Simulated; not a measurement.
## Simulated STM of Rh(110)-(1x3)-Mn surface alloy

Wanted: filled- and empty-state images of Rh(110)-(1x3)-Mn surface alloy.

Program: an electronic-structure code. Level of theory: plane-wave DFT, PBE, built-in PAW, in the first sound run; inputs show where later runs differ. Results are calculated unless marked as measured.

Most raw output is cut from this account.

## 1. Set-up

The cell holds 15 atoms: 14 Rh and 1 Mn. Its edges and angles: a = 11.400 Å, b = 2.687 Å, c = 22.674 Å, α = 90.0°, β = 90.0°, γ = 90.0°. Vacuum lies along c.

As a file:

```cif
data_structure
_symmetry_space_group_name_H-M 'P 1'
_symmetry_Int_Tables_number 1
_cell_length_a 11.4000
_cell_length_b 2.6870
_cell_length_c 22.6740
_cell_angle_alpha 90.000
_cell_angle_beta 90.000
_cell_angle_gamma 90.000
_cell_volume 694.55
loop_
_atom_site_label
_atom_site_type_symbol
_atom_site_fract_x
_atom_site_fract_y
_atom_site_fract_z
_atom_site_occupancy
Rh1 Rh 0.00000 0.00000 0.37488 1
Rh2 Rh 0.33333 0.00000 0.37488 1
Rh3 Rh 0.66667 0.00000 0.37488 1
Rh4 Rh 0.16667 0.50000 0.43413 1
Rh5 Rh 0.50000 0.50000 0.43413 1
Rh6 Rh 0.83333 0.50000 0.43413 1
Rh7 Rh 0.00000 0.00000 0.49338 1
Rh8 Rh 0.33333 0.00000 0.49338 1
Rh9 Rh 0.66667 0.00000 0.49338 1
Rh10 Rh 0.16667 0.50000 0.55264 1
Rh11 Rh 0.50000 0.50000 0.55264 1
Rh12 Rh 0.83333 0.50000 0.55264 1
Rh13 Rh 0.00000 0.00000 0.61189 1
Rh14 Rh 0.33333 0.00000 0.61189 1
Mn15 Mn 0.66667 0.00000 0.62512 1
```

## 2. Relaxation

The structure is relaxed first, because levels and dipoles at a surface follow the positions of the outer atoms.

File input.yaml:

```yaml
crystal:
  lattice:
    - [11.4, 0.0, 0.0]
    - [0.0, 2.6870057685, 0.0]
    - [0.0, 0.0, 22.674011537]
  atoms:
    - { symbol: Rh, position: [0.0, 0.0, 0.374878525] }
    - { symbol: Rh, position: [0.33333333, 0.0, 0.374878525] }
    - { symbol: Rh, position: [0.66666667, 0.0, 0.374878525] }
    - { symbol: Rh, position: [0.16666667, 0.5, 0.4341315108] }
    - { symbol: Rh, position: [0.5, 0.5, 0.4341315108] }
    - { symbol: Rh, position: [0.83333333, 0.5, 0.4341315108] }
    - { symbol: Rh, position: [0.0, 0.0, 0.4933844966] }
    - { symbol: Rh, position: [0.33333333, 0.0, 0.4933844966] }
    - { symbol: Rh, position: [0.66666667, 0.0, 0.4933844966] }
    - { symbol: Rh, position: [0.16666667, 0.5, 0.5526374824] }
    - { symbol: Rh, position: [0.5, 0.5, 0.5526374824] }
    - { symbol: Rh, position: [0.83333333, 0.5, 0.5526374824] }
    - { symbol: Rh, position: [0.0, 0.0, 0.6118904683] }
    - { symbol: Rh, position: [0.33333333, 0.0, 0.6118904683] }
    - { symbol: Mn, position: [0.66666667, 0.0, 0.625121475], spin: 3.5 }
magnetization:
  spin_polarized: true
kpoints:
  mp_grid: { grid: [3, 10, 1] }
hamiltonian:
  xc: pbe
scf:
  occupations: { method: fermi_dirac, width: 0.1 }
  convergence: { dr2_threshold: 1.0e-08 }
efield:
  axis: 3
  dipole_correction: true
  ramp_position: 0.97
  ramp_width: 0.06
relax:
  f_tol: 0.015
  max_steps: 90
  constraints: [{ sites: [0, 1, 2, 3, 4, 5] }]
output:
  write_potential: true
  write_density: true
  volumetric_format: npy
```

Launch:

```console
> dft run input.yaml --threads 8 --pin off --max-ram 12288MiB --backend cpu --events-out ev --progress --plain --runs-dir out
```

Elapsed: 10 min, on 8 threads of Arm Neoverse N1, shared host; peak memory 4.7 GiB.

The steps of the relaxation:

```
step  energy less that of the first step (eV)  largest force component (eV/Å)
   1                                   0.0000                          1.5475
   2                                  -0.4976                          0.9112
   3                                  -0.6331                          0.1335
   4                                  -0.6359                          0.0396
   5                                  -0.6363                          0.0049
```

The run keeps the 4 symmetry operations that it works with, so distortions that break them were not tested.

The atoms that moved most (Å):

```
atom      dx     dy      dz  length
Mn15   0.000  0.000  -0.406   0.406
Rh11   0.044  0.000   0.109   0.117
Rh12  -0.044  0.000   0.109   0.117
Rh14   0.012  0.000  -0.094   0.094
Rh13  -0.012  0.000  -0.094   0.094
Rh10   0.000  0.000   0.076   0.076
 Rh7   0.001  0.000  -0.041   0.041
 Rh8  -0.001  0.000  -0.041   0.041
```

This step gave:

```yaml
energy_at_zero_smearing: -93530.4209 eV
total_moment: 2.685 μB
work_function_upper_face: 4.368 eV
work_function_lower_face: 4.540 eV
dipole_along_the_normal: 0.02911 e·Å
step_between_the_vacuum_levels: -0.1720 eV
```

Site moment by atom:

```
atom  site moment (μB)
 Rh1              0.02
 Rh2              0.02
 Rh3             -0.39
 Rh4              0.03
 Rh5             -0.09
 Rh6             -0.09
 Rh7             -0.06
 Rh8             -0.06
 Rh9             -0.11
Rh10             -0.07
Rh11             -0.07
Rh12             -0.07
Rh13             -0.09
Rh14             -0.09
Mn15              3.56
```

The relaxation took 5 steps and lowered the energy by 0.64 eV; the largest force on the free atoms ends at 0.0049 eV/Å.

The work function of the upper face is 4.37 eV.

## 3. Images and spectra

This step: plane-wave DFT, PBE, built-in PAW; Tersoff-Hamann images.

In the Tersoff-Hamann model the current follows the density of the states between the Fermi level and the bias, at the tip's place. That density is a faint tail, so the mesh is dense, empty bands are added and converged tightly, and narrow windows give the spectrum.

File input.yaml:

```yaml
crystal:
  lattice:
    - [11.4, 0.0, 0.0]
    - [0.0, 2.6870057685, 0.0]
    - [0.0, 0.0, 22.674011537]
  atoms:
    - { symbol: Rh, position: [1.7e-09, 0.0, 0.374878525] }
    - { symbol: Rh, position: [0.3333333317, 0.0, 0.374878525] }
    - { symbol: Rh, position: [0.6666666667, 0.0, 0.374878525] }
    - { symbol: Rh, position: [0.1666666667, 0.5, 0.4341315108] }
    - { symbol: Rh, position: [0.5000000017, 0.5, 0.4341315108] }
    - { symbol: Rh, position: [0.8333333317, 0.5, 0.4341315108] }
    - { symbol: Rh, position: [0.0001298589, 0.0, 0.4915868864] }
    - { symbol: Rh, position: [0.3332034744, 0.0, 0.4915868864] }
    - { symbol: Rh, position: [0.6666666667, 0.0, 0.4923353459] }
    - { symbol: Rh, position: [0.1666666667, 0.5, 0.5559940945] }
    - { symbol: Rh, position: [0.5038692779, 0.5, 0.5574279023] }
    - { symbol: Rh, position: [0.8294640555, 0.5, 0.5574279023] }
    - { symbol: Rh, position: [-0.0010178659, 0.0, 0.6077581772] }
    - { symbol: Rh, position: [0.3343511993, 0.0, 0.6077581772] }
    - { symbol: Mn, position: [0.6666666667, 0.0, 0.6072051896], spin: 3.5 }
magnetization:
  spin_polarized: true
kpoints:
  mp_grid: { grid: [6, 22, 1] }
hamiltonian:
  xc: pbe
scf:
  occupations: { method: fermi_dirac, width: 0.05 }
  convergence: { dr2_threshold: 1.0e-09 }
  n_extra_bands: 30
efield:
  axis: 3
  dipole_correction: true
  ramp_position: 0.97
  ramp_width: 0.06
output:
  band_densities:
    - { e_range: [-0.05, 0] }
    - { e_range: [-0.4, 0] }
    - { e_range: [-1.2, 0] }
    - { e_range: [0, 0.05] }
    - { e_range: [0, 0.4] }
    - { e_range: [0, 1.2] }
    - { e_range: [-2.0, -1.8] }
    - { e_range: [-1.8, -1.6] }
    - { e_range: [-1.6, -1.4] }
    - { e_range: [-1.4, -1.2] }
    - { e_range: [-1.2, -1.0] }
    - { e_range: [-1.0, -0.8] }
    - { e_range: [-0.8, -0.6] }
    - { e_range: [-0.6, -0.4] }
    - { e_range: [-0.4, -0.2] }
    - { e_range: [-0.2, 0.0] }
    - { e_range: [0.0, 0.2] }
    - { e_range: [0.2, 0.4] }
    - { e_range: [0.4, 0.6] }
    - { e_range: [0.6, 0.8] }
    - { e_range: [0.8, 1.0] }
    - { e_range: [1.0, 1.2] }
    - { e_range: [1.2, 1.4] }
    - { e_range: [1.4, 1.6] }
    - { e_range: [1.6, 1.8] }
    - { e_range: [1.8, 2.0] }
  band_residual_tolerance: 0.0001
  dos: { projected: true, e_range: [-5, 4] }
  write_potential: true
  write_density: true
  volumetric_format: npy
```

Elapsed: 17 min, on 8 threads; peak memory 8.4 GiB.

This step gave:

* energy at zero smearing: -93530.3880 eV
* total moment: 2.321 μB
* work function, lower face: 4.537 eV
* dipole along the normal: 0.02858 e·Å
* decay constant at -0.05 V: 1.149 Å⁻¹
* decay constant at -0.4 V: 1.172 Å⁻¹
* decay constant at -1.2 V: 1.197 Å⁻¹
* decay constant at +0.05 V: 1.149 Å⁻¹
* decay constant at +0.4 V: 1.069 Å⁻¹
* decay constant at +1.2 V: 1.022 Å⁻¹
* step between the vacuum levels: -0.1688 eV

Tip height over the top atom over a1 and a2. Constant current at the density 4.439e-06 e/Å^3, sample bias +0.05 V.

Ten even steps from '0' (3.17 Å) to '9' (3.63 Å):
```
864211246899987788987778999
864201246899987788987778999
864200246899987788887778999
863100246899987788887778999
863100146899987778887778998
763100146899877778887778998
753100136899877778887678998
753100136899876778887678998
753100136899876778887678998
753100136899876778887678998
753100136899877778887678998
763100146899877778887778998
863100146899987778887778998
863100246899987788887778999
864200246899987788887778999
864201246899987788987778999
864211246899987788987778999
864211246899987788987778999
```
Columns: a1 from 0 to 0.975; rows upwards: a2 from 0 to 0.944.

Tip height over the top atom over a1 and a2. Constant current at the density 5.014e-06 e/Å^3, sample bias +0.05 V, tip polarisation 0.4 along the up spin.

Ten even steps from '0' (3.18 Å) to '9' (3.63 Å):
```
753211235799987899998788998
753111235799987889998788998
753100235799987889998778998
753100135789987789998778998
753100135789887789998778998
753100135789887789998778998
753100135789877789998778898
752100135789877789988778888
752100135789877789988778888
752100135789877789988778888
753100135789877789998778898
753100135789887789998778998
753100135789887789998778998
753100135789987789998778998
753100235799987889998778998
753111235799987889998788998
753211235799987899998788998
753211235799987899998788998
```
Columns: a1 from 0 to 0.975; rows upwards: a2 from 0 to 0.944.

Tip height over the top atom over a1 and a2. Constant current at the density 2.976e-05 e/Å^3, sample bias -0.4 V.

Ten even steps from '0' (3.30 Å) to '9' (3.64 Å):
```
998644689998520134542113689
997544689997520134542013689
997544689997520134542013689
997544579997520134542013689
997533579997420134542003689
997533579997410134542003689
997533579997410134442002589
987433579987410134442002589
987433579987410034442002589
987433579987410134442002589
997533579997410134442002589
997533579997410134542003689
997533579997420134542003689
997544579997520134542013689
997544689997520134542013689
997544689997520134542013689
998644689998520134542113689
998644689998521135542114689
```
Columns: a1 from 0 to 0.975; rows upwards: a2 from 0 to 0.944.

Tip height over the top atom over a1 and a2. Constant current at the density 1.043e-04 e/Å^3, sample bias -1.2 V.

Values in Å, 12 rows by 16 columns, each cell a mean:
```
3.58 3.51 3.41 3.42 3.52 3.58 3.55 3.46 3.43 3.50 3.57 3.55 3.47 3.43 3.49 3.57
3.58 3.50 3.41 3.42 3.52 3.58 3.55 3.46 3.42 3.49 3.56 3.55 3.47 3.42 3.49 3.57
3.57 3.50 3.40 3.41 3.51 3.57 3.55 3.46 3.42 3.49 3.56 3.54 3.46 3.42 3.49 3.56
3.57 3.50 3.40 3.41 3.51 3.57 3.54 3.45 3.42 3.48 3.55 3.54 3.46 3.41 3.48 3.56
3.57 3.49 3.39 3.40 3.51 3.57 3.54 3.45 3.41 3.48 3.55 3.53 3.45 3.41 3.48 3.56
3.56 3.49 3.39 3.40 3.51 3.57 3.54 3.45 3.41 3.48 3.55 3.53 3.45 3.41 3.48 3.56
3.57 3.49 3.39 3.40 3.51 3.57 3.54 3.45 3.41 3.48 3.55 3.53 3.45 3.41 3.48 3.56
3.57 3.49 3.39 3.40 3.51 3.57 3.54 3.45 3.41 3.48 3.55 3.53 3.45 3.41 3.48 3.56
3.57 3.50 3.40 3.41 3.51 3.57 3.54 3.45 3.42 3.49 3.56 3.54 3.46 3.42 3.49 3.56
3.57 3.50 3.41 3.41 3.52 3.58 3.55 3.46 3.42 3.49 3.56 3.55 3.46 3.42 3.49 3.57
3.58 3.51 3.41 3.42 3.52 3.58 3.55 3.46 3.43 3.50 3.57 3.55 3.47 3.43 3.49 3.57
3.58 3.51 3.41 3.42 3.52 3.58 3.55 3.46 3.43 3.50 3.57 3.55 3.47 3.43 3.50 3.57
```
Columns: a1 from 0 to 0.975; rows upwards: a2 from 0 to 0.944.

Density over a1 and a2. Constant height 3.5 Å over the top atom, sample bias -0.05 V, tip polarisation 0.4 along the up spin.

Values in units of 1e-6 e/Å³, 12 rows by 16 columns, each cell a mean:
```
8.0 6.0 4.3 4.4 6.3 8.1 8.3 6.4 4.9 5.0 5.9 5.7 4.8 5.3 7.2 8.5
7.9 6.0 4.2 4.3 6.3 8.1 8.2 6.4 4.9 5.0 5.9 5.7 4.8 5.2 7.1 8.4
7.8 5.9 4.1 4.2 6.2 8.0 8.1 6.2 4.8 4.9 5.8 5.6 4.7 5.1 7.0 8.3
7.7 5.8 4.0 4.2 6.1 7.9 7.9 6.1 4.7 4.9 5.7 5.5 4.7 5.1 6.8 8.2
7.7 5.7 3.9 4.1 6.1 7.8 7.8 6.0 4.7 4.8 5.7 5.4 4.6 5.0 6.7 8.1
7.6 5.7 3.9 4.0 6.0 7.8 7.8 6.0 4.7 4.8 5.6 5.4 4.6 5.0 6.7 8.1
7.7 5.7 3.9 4.1 6.0 7.8 7.8 6.0 4.7 4.8 5.6 5.4 4.6 5.0 6.7 8.1
7.7 5.8 4.0 4.1 6.1 7.9 7.9 6.1 4.7 4.9 5.7 5.5 4.6 5.0 6.8 8.2
7.8 5.8 4.1 4.2 6.2 8.0 8.0 6.2 4.8 4.9 5.8 5.6 4.7 5.1 6.9 8.3
7.9 5.9 4.2 4.3 6.3 8.0 8.2 6.3 4.8 5.0 5.9 5.6 4.8 5.2 7.0 8.4
7.9 6.0 4.3 4.4 6.3 8.1 8.3 6.4 4.9 5.0 5.9 5.7 4.8 5.3 7.2 8.5
8.0 6.0 4.3 4.4 6.4 8.1 8.3 6.5 4.9 5.1 6.0 5.7 4.8 5.3 7.2 8.5
```
Columns: a1 from 0 to 0.975; rows upwards: a2 from 0 to 0.944.

The local density of states 4 A over the top atom by energy, zero at the Fermi level; values in e/(Å³ eV):

```
energy (eV)  mean over the cell  over Mn (atom 15)  over Rh (atom 13)
      -1.90              5.5e-6             6.3e-6             5.0e-6
      -1.70              9.0e-6             1.5e-5             7.7e-6
      -1.50              1.1e-5             9.5e-6             1.5e-5
      -1.30              1.3e-5             7.7e-6             1.9e-5
      -1.10              3.0e-5             4.7e-5             2.6e-5
      -0.90              2.3e-5             2.7e-5             2.5e-5
      -0.70              3.0e-5             3.9e-5             3.2e-5
      -0.50              2.9e-5             2.9e-5             3.9e-5
      -0.30              2.1e-5             1.7e-5             3.0e-5
      -0.10              2.6e-5             2.6e-5             3.2e-5
      -0.03              3.3e-5             3.3e-5             4.2e-5
       0.03              2.8e-5             3.4e-5             3.0e-5
       0.10              2.5e-5             2.2e-5             3.2e-5
       0.30              6.5e-5             8.9e-5             7.3e-5
       0.50              1.4e-4             7.6e-5             2.1e-4
       0.70              1.2e-4             8.4e-5             1.5e-4
       0.90              8.1e-5             8.7e-5             9.1e-5
       1.10              7.7e-5             9.8e-5             7.9e-5
       1.30              9.7e-5             1.9e-4             7.5e-5
       1.50              2.1e-4             6.0e-4             6.7e-5
       1.70              6.5e-5             1.1e-4             5.9e-5
       1.90              6.6e-5             8.6e-5             6.9e-5
```

The spin polarisation of the vacuum states at 4 A by energy, zero at the Fermi level:

```
energy (eV)  mean over the cell  over Mn (atom 15)  over Rh (atom 13)
      -1.90               0.155              0.511           -0.00217
      -1.70               0.485              0.828              0.277
      -1.50             0.00666              0.528             -0.137
      -1.30             -0.0981              0.477             -0.248
      -1.10               0.477              0.819              0.234
      -0.90               0.203              0.696            -0.0482
      -0.70              0.0706              0.633             -0.210
      -0.50              0.0404              0.536             -0.102
      -0.30               0.160              0.513              0.167
      -0.10               0.219              0.575              0.183
      -0.03               0.382              0.463              0.446
       0.03               0.338              0.573              0.133
       0.10               0.322              0.431              0.246
       0.30               0.221              0.618            -0.0144
       0.50              0.0327              0.610            -0.0617
       0.70             -0.0381              0.190            -0.0803
       0.90               0.167              0.221              0.222
       1.10             -0.0549             0.0117            -0.0489
       1.30              -0.348             -0.599             0.0113
       1.50              -0.676             -0.839            -0.0348
       1.70             0.00142            -0.0379              0.146
       1.90             -0.0192              0.184             -0.140
```

States from -0.4 to 0 eV. Planar mean of the window's density against height over the top atom:

```
height over the top atom (Å)  planar mean of the window's density (e/Å³)
                        1.50                                     0.00320
                        1.75                                     0.00176
                        2.00                                      9.7e-4
                        2.25                                      5.4e-4
                        2.50                                      3.0e-4
                        2.75                                      1.7e-4
                        3.00                                      9.5e-5
                        3.25                                      5.3e-5
                        3.50                                      3.0e-5
                        3.75                                      1.7e-5
                        4.00                                      9.3e-6
                        4.25                                      5.1e-6
                        4.50                                      2.9e-6
                        4.75                                      1.6e-6
                        5.00                                      8.8e-7
                        5.25                                      4.9e-7
                        5.50                                      2.7e-7
                        5.75                                      1.5e-7
                        6.00                                      8.3e-8
                        6.25                                      4.6e-8
                        6.50                                      2.6e-8
                        6.75                                      1.4e-8
                        7.00                                      8.0e-9
```

Projected DOS per atom over height of the atomic layer and energy from the Fermi level. Layers: Rh3 Rh3 Rh3 Rh3 MnRh2 from below.

Ten even steps from '0' (0.18 states/eV) to '9' (2.43 states/eV), each cell a mean:
```
00000
00000
00000
00001
00002
00004
00003
22223
87855
87556
86466
85566
95657
93448
85467
97778
65666
66465
69486
24353
36663
16962
```
Columns: height of the atomic layer (Å) from 8.5 to 13.8 (not evenly spaced); rows upwards: energy from the Fermi level (eV) from -4.97 to 3.92.

Site moment by atom:

```
atom  site moment (μB)
 Rh1              0.02
 Rh2              0.02
 Rh3             -0.47
 Rh4              0.03
 Rh5             -0.11
 Rh6             -0.11
 Rh7             -0.07
 Rh8             -0.07
 Rh9             -0.13
Rh10             -0.11
Rh11             -0.10
Rh12             -0.10
Rh13             -0.14
Rh14             -0.14
Mn15              3.57
```

Spin density in the ca plane at fractional y = 0.000, with atoms of Rh and Mn within 0.2 Å of it.

Ten even steps from '0' (-0.4 e/Å³) to '9' (4.8 e/Å³), each cell a mean:
```
00000000000000000000000000000000000000000000
00000000000000000000000000000000000000000000
00000000000000000000000000000000000000000000
00000000000000000000000000000000000000000000
00000000000000000000000000000000000000000000
00000000000000000000000110000000000000000000
00000000000000000000001221100000000000000000
00000000000000000000013993100000000000000000
00000000000000000000012662100000000000000000
00000000000000000000001111000000000000000000
00000000000000000000000000000000000000000000
00000000000000000000000000000000000000000000
00000000000000000000000000000000000000000000
00000000000000000000000000000000000000000000
00000000000000000000000000000000000000000000
00000000000000000000000000000000000000000000
00000000000000000000000000000000000000000000
00000000000000000000000000000000000000000000
00000000000000000000000000000000000000000000
00000000000000000000000000000000000000000000
00000000000000000000000000000000000000000000
00000000000000000000000000000000000000000000
00000000000000000000000000000000000000000000
00000000000000000000000000000000000000000000
```
Columns run along c (16.0 Å, from fractional 0.23 to 0.94 of the cell), rows up along a (11.4 Å). Atoms in or near the plane, at fractional coordinates: Rh at (0.37, 0.00), Rh at (0.37, 0.33), Rh at (0.37, 0.67), Rh at (0.49, 0.00), Rh at (0.49, 0.33), Rh at (0.49, 0.67), Rh at (0.61, 0.00), Rh at (0.61, 0.33), Mn at (0.61, 0.67).

(Part 1 of 3 ends here.)

[Logs are printed without paths, hosts, clocks, repeated set-up lines and the standing remarks that a program may print on its own settings, such as how far it seeks lower states.]

[Hosts, paths, dates, database ids (printed as entryN), source tags and the programs' standing remarks are cut or masked in the printed files.]
